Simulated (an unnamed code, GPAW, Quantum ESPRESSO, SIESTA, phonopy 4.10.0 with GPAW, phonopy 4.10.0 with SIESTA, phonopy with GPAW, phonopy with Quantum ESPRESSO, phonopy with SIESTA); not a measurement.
# BeInH3 (Pm-3m): frozen phonons in the unit cell, part 2 of 2

Wanted: relaxed cell and Γ modes of BeInH3 (Pm-3m), from more than one program.

Quantum ESPRESSO 7.5; DFT PBE, scalar-relativistic, plane waves, JTH PAW pseudopotentials (first level; the others are named where they enter).

So far, highest optical zone-centre mode (no LO-TO term) (cm⁻¹): step 5 (from forces to phonons, Quantum ESPRESSO PBE (own cell)) 834.

The structure was built from a prototype and need not be the compound's stable phase.

## Step 8: Force constants by phonopy, GPAW PBE (own cell)

Level of this step: DFT PBE, scalar-relativistic, plane waves, GPAW PAW setups (phonopy 4.10.0 with GPAW).

phonons.py reads:

```python
import numpy as np
import phonopy

ph = phonopy.load('phonopy_disp.yaml', produce_fc=False, is_nac=False)
f = np.load('forces.npy')
ph.forces = f - f.mean(axis=1, keepdims=True)
ph.produce_force_constants()
ph.symmetrize_force_constants()
ph.run_qpoints([[0, 0, 0]])
print('THz', np.round(ph.qpoints.frequencies[0], 3))
ph.set_irreps([0, 0, 0], degeneracy_tolerance=0.05)
ph.show_irreps()
```

Run with:

```
$ python phonons.py
```

The program printed:

```text
THz [-20.471 -20.471 -20.471  -0.      0.      0.      5.159   5.159   5.159
  22.554  22.554  22.554  25.046  25.046  25.046]

-------------------------------
  Irreducible representations
-------------------------------
q-point: [0. 0. 0.]
Point group: m-3m
Point group at q-point: m-3m

Original rotation matrices:

     1         2         3         4         5         6
 --------  --------  --------  --------  --------  --------
  1  0  0  -1  0  0   0 -1  0   0  1  0  -1  0  0   1  0  0
  0  1  0   0 -1  0   1  0  0  -1  0  0   0 -1  0   0  1  0
  0  0  1   0  0 -1   0  0  1   0  0 -1   0  0  1   0  0 -1

     7         8         9        10        11        12
 --------  --------  --------  --------  --------  --------
  0  1  0   0 -1  0   1  0  0  -1  0  0   0 -1  0   0  1  0
 -1  0  0   1  0  0   0 -1  0   0  1  0  -1  0  0   1  0  0
  0  0  1   0  0 -1   0  0 -1   0  0  1   0  0 -1   0  0  1

    13        14        15        16        17        18
 --------  --------  --------  --------  --------  --------
 -1  0  0   1  0  0   0  1  0   0 -1  0   0  0  1   0  0 -1
  0  1  0   0 -1  0   1  0  0  -1  0  0   1  0  0  -1  0  0
  0  0 -1   0  0  1   0  0 -1   0  0  1   0  1  0   0 -1  0

    19        20        21        22        23        24
 --------  --------  --------  --------  --------  --------
  0  0  1   0  0 -1   0  0  1   0  0 -1   0  0  1   0  0 -1
  0 -1  0   0  1  0  -1  0  0   1  0  0   0  1  0   0 -1  0
  1  0  0  -1  0  0   0 -1  0   0  1  0  -1  0  0   1  0  0

    25        26        27        28        29        30
 --------  --------  --------  --------  --------  --------
  0  0 -1   0  0  1   0  0 -1   0  0  1   0  0 -1   0  0  1
  1  0  0  -1  0  0   0 -1  0   0  1  0  -1  0  0   1  0  0
  0 -1  0   0  1  0  -1  0  0   1  0  0   0  1  0   0 -1  0

    31        32        33        34        35        36
 --------  --------  --------  --------  --------  --------
  0  0 -1   0  0  1   0  1  0   0 -1  0   1  0  0  -1  0  0
[...]
37        38        39        40        41        42
 --------  --------  --------  --------  --------  --------
[...]
43        44        45        46        47        48
 --------  --------  --------  --------  --------  --------
[...]
Transformation matrix:

 1.000  0.000  0.000
 0.000  1.000  0.000
 0.000  0.000  1.000

Rotation matrices after transformation matrix:

     E         i        C4        S4       C4^2       sgh
 --------  --------  --------  --------  --------  --------
[...]
C4        S4       C4^2       sgh       C2        sgd
 --------  --------  --------  --------  --------  --------
[...]
C4^2       sgh       C2        sgd       C3        S6
 --------  --------  --------  --------  --------  --------
[...]
C2        sgd       C3        S6        C4        S4
 --------  --------  --------  --------  --------  --------
[...]
C3        S6        C2        sgd       C3        S6
 --------  --------  --------  --------  --------  --------
[...]
C4        S4        C3        S6        C4        S4
 --------  --------  --------  --------  --------  --------
[...]
0  1  0   0 -1  0   0  0  1   0  0 -1   0  0  1   0  0 -1
  1  0  0  -1  0  0   1  0  0  -1  0  0   0 -1  0   0  1  0

    C3        S6        C2        sgd       C3        S6
 --------  --------  --------  --------  --------  --------
  0 -1  0   0  1  0  -1  0  0   1  0  0   0 -1  0   0  1  0
  0  0  1   0  0 -1   0  0  1   0  0 -1   0  0 -1   0  0  1
 -1  0  0   1  0  0   0  1  0   0 -1  0   1  0  0  -1  0  0

    C2        sgd       C3        S6        C4        S4
 --------  --------  --------  --------  --------  --------
 -1  0  0   1  0  0   0  1  0   0 -1  0   1  0  0  -1  0  0
  0  0 -1   0  0  1   0  0 -1   0  0  1   0  0 -1   0  0  1
  0 -1  0   0  1  0  -1  0  0   1  0  0   0  1  0   0 -1  0

Character table:

  1 ( -20.471): T1u
    ( 3,   0.0) ( 3, 180.0) ( 1,   0.0) ( 1, 180.0) ( 1, 180.0) ( 1,   0.0)
    ( 1,   0.0) ( 1, 180.0) ( 1, 180.0) ( 1,   0.0) ( 1, 180.0) ( 1,   0.0)
    ( 1, 180.0) ( 1,   0.0) ( 1, 180.0) ( 1,   0.0) ( 0,   0.0) ( 0,   0.0)
    ( 1, 180.0) ( 1,   0.0) ( 0,   0.0) ( 0,   0.0) ( 1,   0.0) ( 1, 180.0)
    ( 0,   0.0) ( 0,   0.0) ( 1, 180.0) ( 1,   0.0) ( 0,   0.0) ( 0,   0.0)
    ( 1,   0.0) ( 1, 180.0) ( 0,   0.0) ( 0,   0.0) ( 1,   0.0) ( 1, 180.0)
    ( 0,   0.0) ( 0,   0.0) ( 1, 180.0) ( 1,   0.0) ( 0,   0.0) ( 0,   0.0)
    ( 1, 180.0) ( 1,   0.0) ( 0,   0.0) ( 0,   0.0) ( 1,   0.0) ( 1, 180.0)

  4 (  -0.000): T1u
    ( 3,   0.0) ( 3, 180.0) ( 1,   0.0) ( 1, 180.0) ( 1, 180.0) ( 1,   0.0)
    ( 1,   0.0) ( 1, 180.0) ( 1, 180.0) ( 1,   0.0) ( 1, 180.0) ( 1,   0.0)
    ( 1, 180.0) ( 1,   0.0) ( 1, 180.0) ( 1,   0.0) ( 0,   0.0) ( 0,   0.0)
    ( 1, 180.0) ( 1,   0.0) ( 0,   0.0) ( 0,   0.0) ( 1,   0.0) ( 1, 180.0)
    ( 0,   0.0) ( 0,   0.0) ( 1, 180.0) ( 1,   0.0) ( 0,   0.0) ( 0,   0.0)
    ( 1,   0.0) ( 1, 180.0) ( 0,   0.0) ( 0,   0.0) ( 1,   0.0) ( 1, 180.0)
    ( 0,   0.0) ( 0,   0.0) ( 1, 180.0) ( 1,   0.0) ( 0,   0.0) ( 0,   0.0)
    ( 1, 180.0) ( 1,   0.0) ( 0,   0.0) ( 0,   0.0) ( 1,   0.0) ( 1, 180.0)

  7 (   5.159): T1u
[...]
10 (  22.554): T2u
[...]
13 (  25.046): T1u
    ( 3,   0.0) ( 3, 180.0) ( 1,   0.0) ( 1, 180.0) ( 1, 180.0) ( 1,   0.0)
    ( 1,   0.0) ( 1, 180.0) ( 1, 180.0) ( 1,   0.0) ( 1, 180.0) ( 1,   0.0)
    ( 1, 180.0) ( 1,   0.0) ( 1, 180.0) ( 1,   0.0) ( 0,   0.0) ( 0,   0.0)
    ( 1, 180.0) ( 1,   0.0) ( 0,   0.0) ( 0,   0.0) ( 1,   0.0) ( 1, 180.0)
    ( 0,   0.0) ( 0,   0.0) ( 1, 180.0) ( 1,   0.0) ( 0,   0.0) ( 0,   0.0)
    ( 1,   0.0) ( 1, 180.0) ( 0,   0.0) ( 0,   0.0) ( 1,   0.0) ( 1, 180.0)
    ( 0,   0.0) ( 0,   0.0) ( 1, 180.0) ( 1,   0.0) ( 0,   0.0) ( 0,   0.0)
    ( 1, 180.0) ( 1,   0.0) ( 0,   0.0) ( 0,   0.0) ( 1,   0.0) ( 1, 180.0)
```

Numbers from this step:

| Item | Value |
| --- | --- |
| highest optical zone-centre mode (no LO-TO term) | 835.5 cm⁻¹ |
| lowest optical zone-centre mode | -682.8 cm⁻¹ |

No LO-TO term; unit eigenvectors of the mass-weighted matrix. Modes at Γ, with each element's share of the kinetic energy (negative means imaginary):

| mode | frequency (cm⁻¹) | symmetry | In % | Be % | H % |
| --- | --- | --- | --- | --- | --- |
| 1 | -682.8 | T1u | 0 | 22 | 78 |
| 2 | -682.8 | T1u | 0 | 22 | 78 |
| 3 | -682.8 | T1u | 0 | 22 | 78 |
| 4 | 0.0 | T1u | 91 | 7 | 2 |
| 5 | 0.0 | T1u | 91 | 7 | 2 |
| 6 | 0.0 | T1u | 91 | 7 | 2 |
| 7 | 172.1 | T1u | 9 | 67 | 23 |
| 8 | 172.1 | T1u | 9 | 67 | 23 |
| 9 | 172.1 | T1u | 9 | 67 | 23 |
| 10 | 752.3 | T2u | 0 | 0 | 100 |
| 11 | 752.3 | T2u | 0 | 0 | 100 |
| 12 | 752.3 | T2u | 0 | 0 | 100 |
| 13 | 835.5 | T1u | 0 | 4 | 96 |
| 14 | 835.5 | T1u | 0 | 4 | 96 |
| 15 | 835.5 | T1u | 0 | 4 | 96 |

The highest optical mode goes from 833.7 cm⁻¹ in the first level to 835.5 cm⁻¹ in its own cell, of the same volume.

## Step 9: The two compared: Quantum ESPRESSO PBE JTH PAW 50 (own cell) and GPAW PBE 650 (own cell)

Both runs label their modes, so like is set beside like.

Numbers from this step:

```yaml
root_mean_square_difference: 7.77 cm⁻¹
largest_difference: 13.03 cm⁻¹
```

Optical modes, paired by symmetry label. Frequencies side by side, by row:

| q (reciprocal lattice) | mode | Quantum ESPRESSO PBE JTH PAW 50 (own cell) (cm⁻¹) | GPAW PBE 650 (own cell) (cm⁻¹) |
| --- | --- | --- | --- |
| 0 0 0 | 1 | -695.9 | -682.8 |
| 0 0 0 | 2 | -695.9 | -682.8 |
| 0 0 0 | 3 | -695.9 | -682.8 |
| 0 0 0 | 7 | 174.6 | 172.1 |
| 0 0 0 | 8 | 174.6 | 172.1 |
| 0 0 0 | 9 | 174.6 | 172.1 |
| 0 0 0 | 10 | 760.2 | 752.3 |
| 0 0 0 | 11 | 760.2 | 752.3 |
| 0 0 0 | 12 | 760.2 | 752.3 |
| 0 0 0 | 13 | 833.7 | 835.5 |
| 0 0 0 | 14 | 833.7 | 835.5 |
| 0 0 0 | 15 | 833.7 | 835.5 |

The largest difference on the solved modes is 13.0 cm⁻¹, 1.6 % of the first level's highest frequency, on a mode that goes from 696i to 683i cm⁻¹.

## Step 10: Displaced cells, SIESTA PBE TZP

Strictly confined atomic orbitals (TZP) keep the basis small; forces then carry an error of the basis and a ripple from the real-space grid.

This step: DFT PBE, numerical atomic orbitals (TZP), PseudoDojo norm-conserving pseudopotentials converted to PSML (SIESTA 5.4.2).

forces.py reads:

```python
import os
import numpy as np
from ase.io import read, write
from ase.units import Rydberg
from ase.calculators.siesta import Siesta
from ase.calculators.siesta.parameters import Species
from glob import glob

def calculator(label):
    return Siesta(label='siesta', directory=label, command='mpirun -n 4 siesta < PREFIX.fdf > PREFIX.out', xc='PBE', basis_set='TZP',
                  energy_shift=0.002 * Rydberg, mesh_cutoff=800 * Rydberg, spin='non-polarized', pseudo_path=os.path.abspath('pseudo'), symlink_pseudos=True,
                  species=[Species(symbol=e, basis_set='TZP', pseudopotential=e + '.psml') for e in ['In', 'Be', 'H']],
                  fdf_arguments={'kgrid.MonkhorstPack': ['10 0 0 0.0', '0 10 0 0.0', '0 0 10 0.0'], 'SCF.DM.Tolerance': 1e-6, 'MaxSCFIterations': 200, 'SCF.MustConverge': True,
                                 'ElectronicTemperature': '0.1 eV', 'SCF.Mixer.Weight': 0.2, 'SCF.Mixer.History': 8, 'Diag.ParallelOverK': True, 'PAO.Polarization.NonPerturbative': True,
                                 'Grid.CellSampling': ['0.5 0.5 0.0', '0.5 0.0 0.5', '0.0 0.5 0.5']})

forces = []
for name in sorted(glob('POSCAR-*')):
    atoms = read(name, format='vasp')
    atoms.calc = calculator(name.replace('POSCAR', 'disp'))
    forces.append(atoms.get_forces())
    print(name, 'energy', round(atoms.get_potential_energy(), 6), 'eV  largest force', round(float(abs(forces[-1]).max()), 5), 'eV/A', flush=True)
np.save('forces.npy', np.array(forces))
```

POSCAR reads:

```
In Be H 
 1.0000000000000000
     3.6212382999999981    0.0000000000000000    0.0000000000000000
     0.0000000000000000    3.6212382999999981    0.0000000000000000
     0.0000000000000000    0.0000000000000000    3.6212382999999981
 In  Be  H  
   1   1   3
Direct
  0.0000000000000000  0.0000000000000000  0.0000000000000000
  0.4999999999999999  0.4999999999999999  0.4999999999999999
  0.4999999999999999  0.4999999999999999  0.0000000000000000
  0.4999999999999999  0.0000000000000000  0.4999999999999999
  0.0000000000000000  0.4999999999999999  0.4999999999999999
```

displace.py reads:

```python
import phonopy
from phonopy.interface.calculator import read_crystal_structure, write_supercells_with_displacements

cell, info = read_crystal_structure('POSCAR', interface_mode='vasp')
ph = phonopy.Phonopy(cell, supercell_matrix=[1, 1, 1], primitive_matrix='P')
ph.generate_displacements(distance=0.03)
write_supercells_with_displacements('vasp', ph.supercell, ph.supercells_with_displacements)
ph.save('phonopy_disp.yaml')
print(len(ph.supercells_with_displacements), 'displaced supercells of', len(ph.supercell), 'atoms')
```

Run with:

```
$ python displace.py
$ python forces.py
```

The program printed:

```text
POSCAR-001 energy -2232.763685 eV  largest force 0.11616 eV/A
POSCAR-002 energy -2232.765998 eV  largest force 0.20791 eV/A
POSCAR-003 energy -2232.761689 eV  largest force 0.08391 eV/A
```

Worked out from the results:

```yaml
net_force_left_over_by_displaced_cell: 3.00e-5, 1.80e-4, 1.20e-4 eV/Å
```

The largest force components lie between 0.084 and 0.21 eV/Å.

## Step 11: Force constants by phonopy, SIESTA PBE TZP

phonons.py is that of step 8.

Run with:

```
$ python phonons.py
```

The program printed:

```text
THz [-24.492 -24.492 -24.492  -7.98   -7.98   -7.98   -0.     -0.     -0.
  23.773  23.773  23.773  23.979  23.979  23.979]

-------------------------------
  Irreducible representations
-------------------------------
q-point: [0. 0. 0.]
Point group: m-3m
Point group at q-point: m-3m

Original rotation matrices:

     1         2         3         4         5         6
 --------  --------  --------  --------  --------  --------
  1  0  0  -1  0  0   0 -1  0   0  1  0  -1  0  0   1  0  0
  0  1  0   0 -1  0   1  0  0  -1  0  0   0 -1  0   0  1  0
  0  0  1   0  0 -1   0  0  1   0  0 -1   0  0  1   0  0 -1

     7         8         9        10        11        12
 --------  --------  --------  --------  --------  --------
[...]
13        14        15        16        17        18
 --------  --------  --------  --------  --------  --------
[...]
37        38        39        40        41        42
[...]
43        44        45        46        47        48
[...]
Transformation matrix:

 1.000  0.000  0.000
[...]
C2        sgd       C3        S6        C4        S4
[...]
C3        S6        C2        sgd       C3        S6
[...]
C4        S4        C3        S6        C4        S4
[...]
C3        S6        C2        sgd       C3        S6
 --------  --------  --------  --------  --------  --------
[...]
C2        sgd       C3        S6        C4        S4
 --------  --------  --------  --------  --------  --------
[...]
0  0 -1   0  0  1   0  0 -1   0  0  1   0  0 -1   0  0  1
  0 -1  0   0  1  0  -1  0  0   1  0  0   0  1  0   0 -1  0

Character table:

  1 ( -24.492): T1u
    ( 3,   0.0) ( 3, 180.0) ( 1,   0.0) ( 1, 180.0) ( 1, 180.0) ( 1,   0.0)
    ( 1,   0.0) ( 1, 180.0) ( 1, 180.0) ( 1,   0.0) ( 1, 180.0) ( 1,   0.0)
    ( 1, 180.0) ( 1,   0.0) ( 1, 180.0) ( 1,   0.0) ( 0,   0.0) ( 0,   0.0)
[...]
4 (  -7.980): T1u
[...]
7 (  -0.000): T1u
[...]
10 (  23.773): T2u
[...]
13 (  23.979): T1u
[...]
( 0,   0.0) ( 0,   0.0) ( 1, 180.0) ( 1,   0.0) ( 0,   0.0) ( 0,   0.0)
    ( 1, 180.0) ( 1,   0.0) ( 0,   0.0) ( 0,   0.0) ( 1,   0.0) ( 1, 180.0)
```

Worked out from the results:

| Quantity | Value |
| --- | --- |
| highest optical zone-centre mode (no LO-TO term) | 799.8 cm⁻¹ |
| lowest optical zone-centre mode | -817.0 cm⁻¹ |

No LO-TO term; unit eigenvectors of the mass-weighted matrix. The modes at Γ (shares of kinetic energy by element, %) (negative means imaginary):

| mode | frequency (cm⁻¹) | symmetry | In % | Be % | H % |
| --- | --- | --- | --- | --- | --- |
| 1 | -817.0 | T1u | 0 | 29 | 71 |
| 2 | -817.0 | T1u | 0 | 29 | 71 |
| 3 | -817.0 | T1u | 0 | 29 | 71 |
| 4 | -266.2 | T1u | 9 | 61 | 30 |
| 5 | -266.2 | T1u | 9 | 61 | 30 |
| 6 | -266.2 | T1u | 9 | 61 | 30 |
| 7 | 0.0 | T1u | 91 | 7 | 2 |
| 8 | 0.0 | T1u | 91 | 7 | 2 |
| 9 | 0.0 | T1u | 91 | 7 | 2 |
| 10 | 793.0 | T2u | 0 | 0 | 100 |
| 11 | 793.0 | T2u | 0 | 0 | 100 |
| 12 | 793.0 | T2u | 0 | 0 | 100 |
| 13 | 799.8 | T1u | 0 | 3 | 97 |
| 14 | 799.8 | T1u | 0 | 3 | 97 |
| 15 | 799.8 | T1u | 0 | 3 | 97 |

Displacements in mode 3 (-817.0 cm⁻¹), the largest set to 1:
```
In1  0.00  0.00  0.00
Be2  0.00  0.04 -0.23
H3   0.00 -0.05  1.00
H4   0.00 -0.18  0.29
H5   0.00 -0.05  0.29
```

Displacements in mode 4 (-266.2 cm⁻¹), the largest set to 1:
```
In1  0.00  0.02 -0.07
Be2  0.00 -0.14  0.65
H3   0.00 -0.14  1.00
H4   0.00 -0.22  0.65
H5   0.00 -0.14  0.65
```

The highest optical mode goes from 834 cm⁻¹ in the first level to 800 cm⁻¹ in the same cell.

## Step 12: Side by side: Quantum ESPRESSO PBE JTH PAW 50 (own cell) and SIESTA PBE TZP

Worked out from the results:

- root-mean-square difference: 229.8 cm⁻¹
- largest difference: 440.8 cm⁻¹

Optical modes, paired by symmetry label. Frequencies side by side, by row:

| q (reciprocal lattice) | mode | Quantum ESPRESSO PBE JTH PAW 50 (own cell) (cm⁻¹) | SIESTA PBE TZP (cm⁻¹) |
| --- | --- | --- | --- |
| 0 0 0 | 1 | -695.9 | -817 |
| 0 0 0 | 2 | -695.9 | -817 |
| 0 0 0 | 3 | -695.9 | -817 |
| 0 0 0 | 7 | 174.6 | -266.2 |
| 0 0 0 | 8 | 174.6 | -266.2 |
| 0 0 0 | 9 | 174.6 | -266.2 |
| 0 0 0 | 10 | 760.2 | 793 |
| 0 0 0 | 11 | 760.2 | 793 |
| 0 0 0 | 12 | 760.2 | 793 |
| 0 0 0 | 13 | 833.7 | 799.8 |
| 0 0 0 | 14 | 833.7 | 799.8 |
| 0 0 0 | 15 | 833.7 | 799.8 |

The largest difference on the solved modes is 440.8 cm⁻¹, 53 % of the first level's highest frequency, on a mode that goes from 175 to 266i cm⁻¹.

## Step 13: All levels side by side

Results are set side by side.

Optical modes at the zone centre, no LO-TO term. Levels:

| level | volume (Å³/atom) | highest (cm⁻¹) | median (cm⁻¹) | lowest optical (cm⁻¹) | imaginary modes |
| --- | --- | --- | --- | --- | --- |
| Quantum ESPRESSO PBE JTH PAW 50 (own cell) | 9.497 | 833.7 | 467.4 | -695.9 | 3 |
| GPAW PBE 650 (own cell) | 9.497 | 835.5 | 462.2 | -682.8 | 3 |
| SIESTA PBE TZP | 9.497 | 799.8 | 263.4 | -817 | 6 |

The highest mode spans 799.8 to 835.5 cm⁻¹ over the rows.

## Step 14: What came out

| Property | Result |
| --- | --- |
| space group after relaxation | Pm-3m |
| highest and lowest optical mode, Quantum ESPRESSO PBE JTH PAW 50 (own cell) | 834 and -696 cm⁻¹ |
| highest and lowest optical mode, GPAW PBE 650 (own cell) | 836 and -683 cm⁻¹ |
| highest and lowest optical mode, SIESTA PBE TZP | 800 and -817 cm⁻¹ |
| highest optical zone-centre mode (no LO-TO term) (first level) | 833.7 cm⁻¹ |

With Quantum ESPRESSO PBE the optical modes of BeInH3 at the zone centre run from 696i to 834 cm⁻¹, so the structure is a saddle point at this level. In the first level's cell, SIESTA PBE TZP misses Quantum ESPRESSO PBE JTH PAW 50 by 28 % of its highest frequency (root mean square). Each in its own relaxed cell, GPAW PBE 650 misses Quantum ESPRESSO PBE JTH PAW 50 by 0.93 % of its highest frequency (root mean square). GPAW PBE 650 (own cell) and SIESTA PBE TZP stand 28 % apart by the same measure. Imaginary modes count as negative numbers here; near zero a small change of the force constants moves a frequency far, so these shares overstate differences in soft modes and another measure could rank the levels otherwise. Every level has imaginary modes at the zone centre, so this structure is a saddle point. These are harmonic frequencies at zero temperature: anharmonic shifts and linewidths and thermal expansion are left out. In a metal the frequencies hang on the k mesh and the smearing, most of all near Kohn anomalies. The structure is a hypothetical one, built on a prototype. The electrons are smeared by 0.1 eV in the forces, which acts like an electron temperature; in a metal or semimetal, modes can move by several per cent with it and with the k mesh.

[Host names and launcher messages were left out of these logs when they were recorded.]

[Logs are printed without paths, hosts, clocks, repeated set-up lines and the standing remarks that a program may print on its own settings, such as how far it seeks lower states.]

[Hosts, paths, dates, database ids (printed as entryN), source tags and the programs' standing remarks are cut or masked in the printed files.]
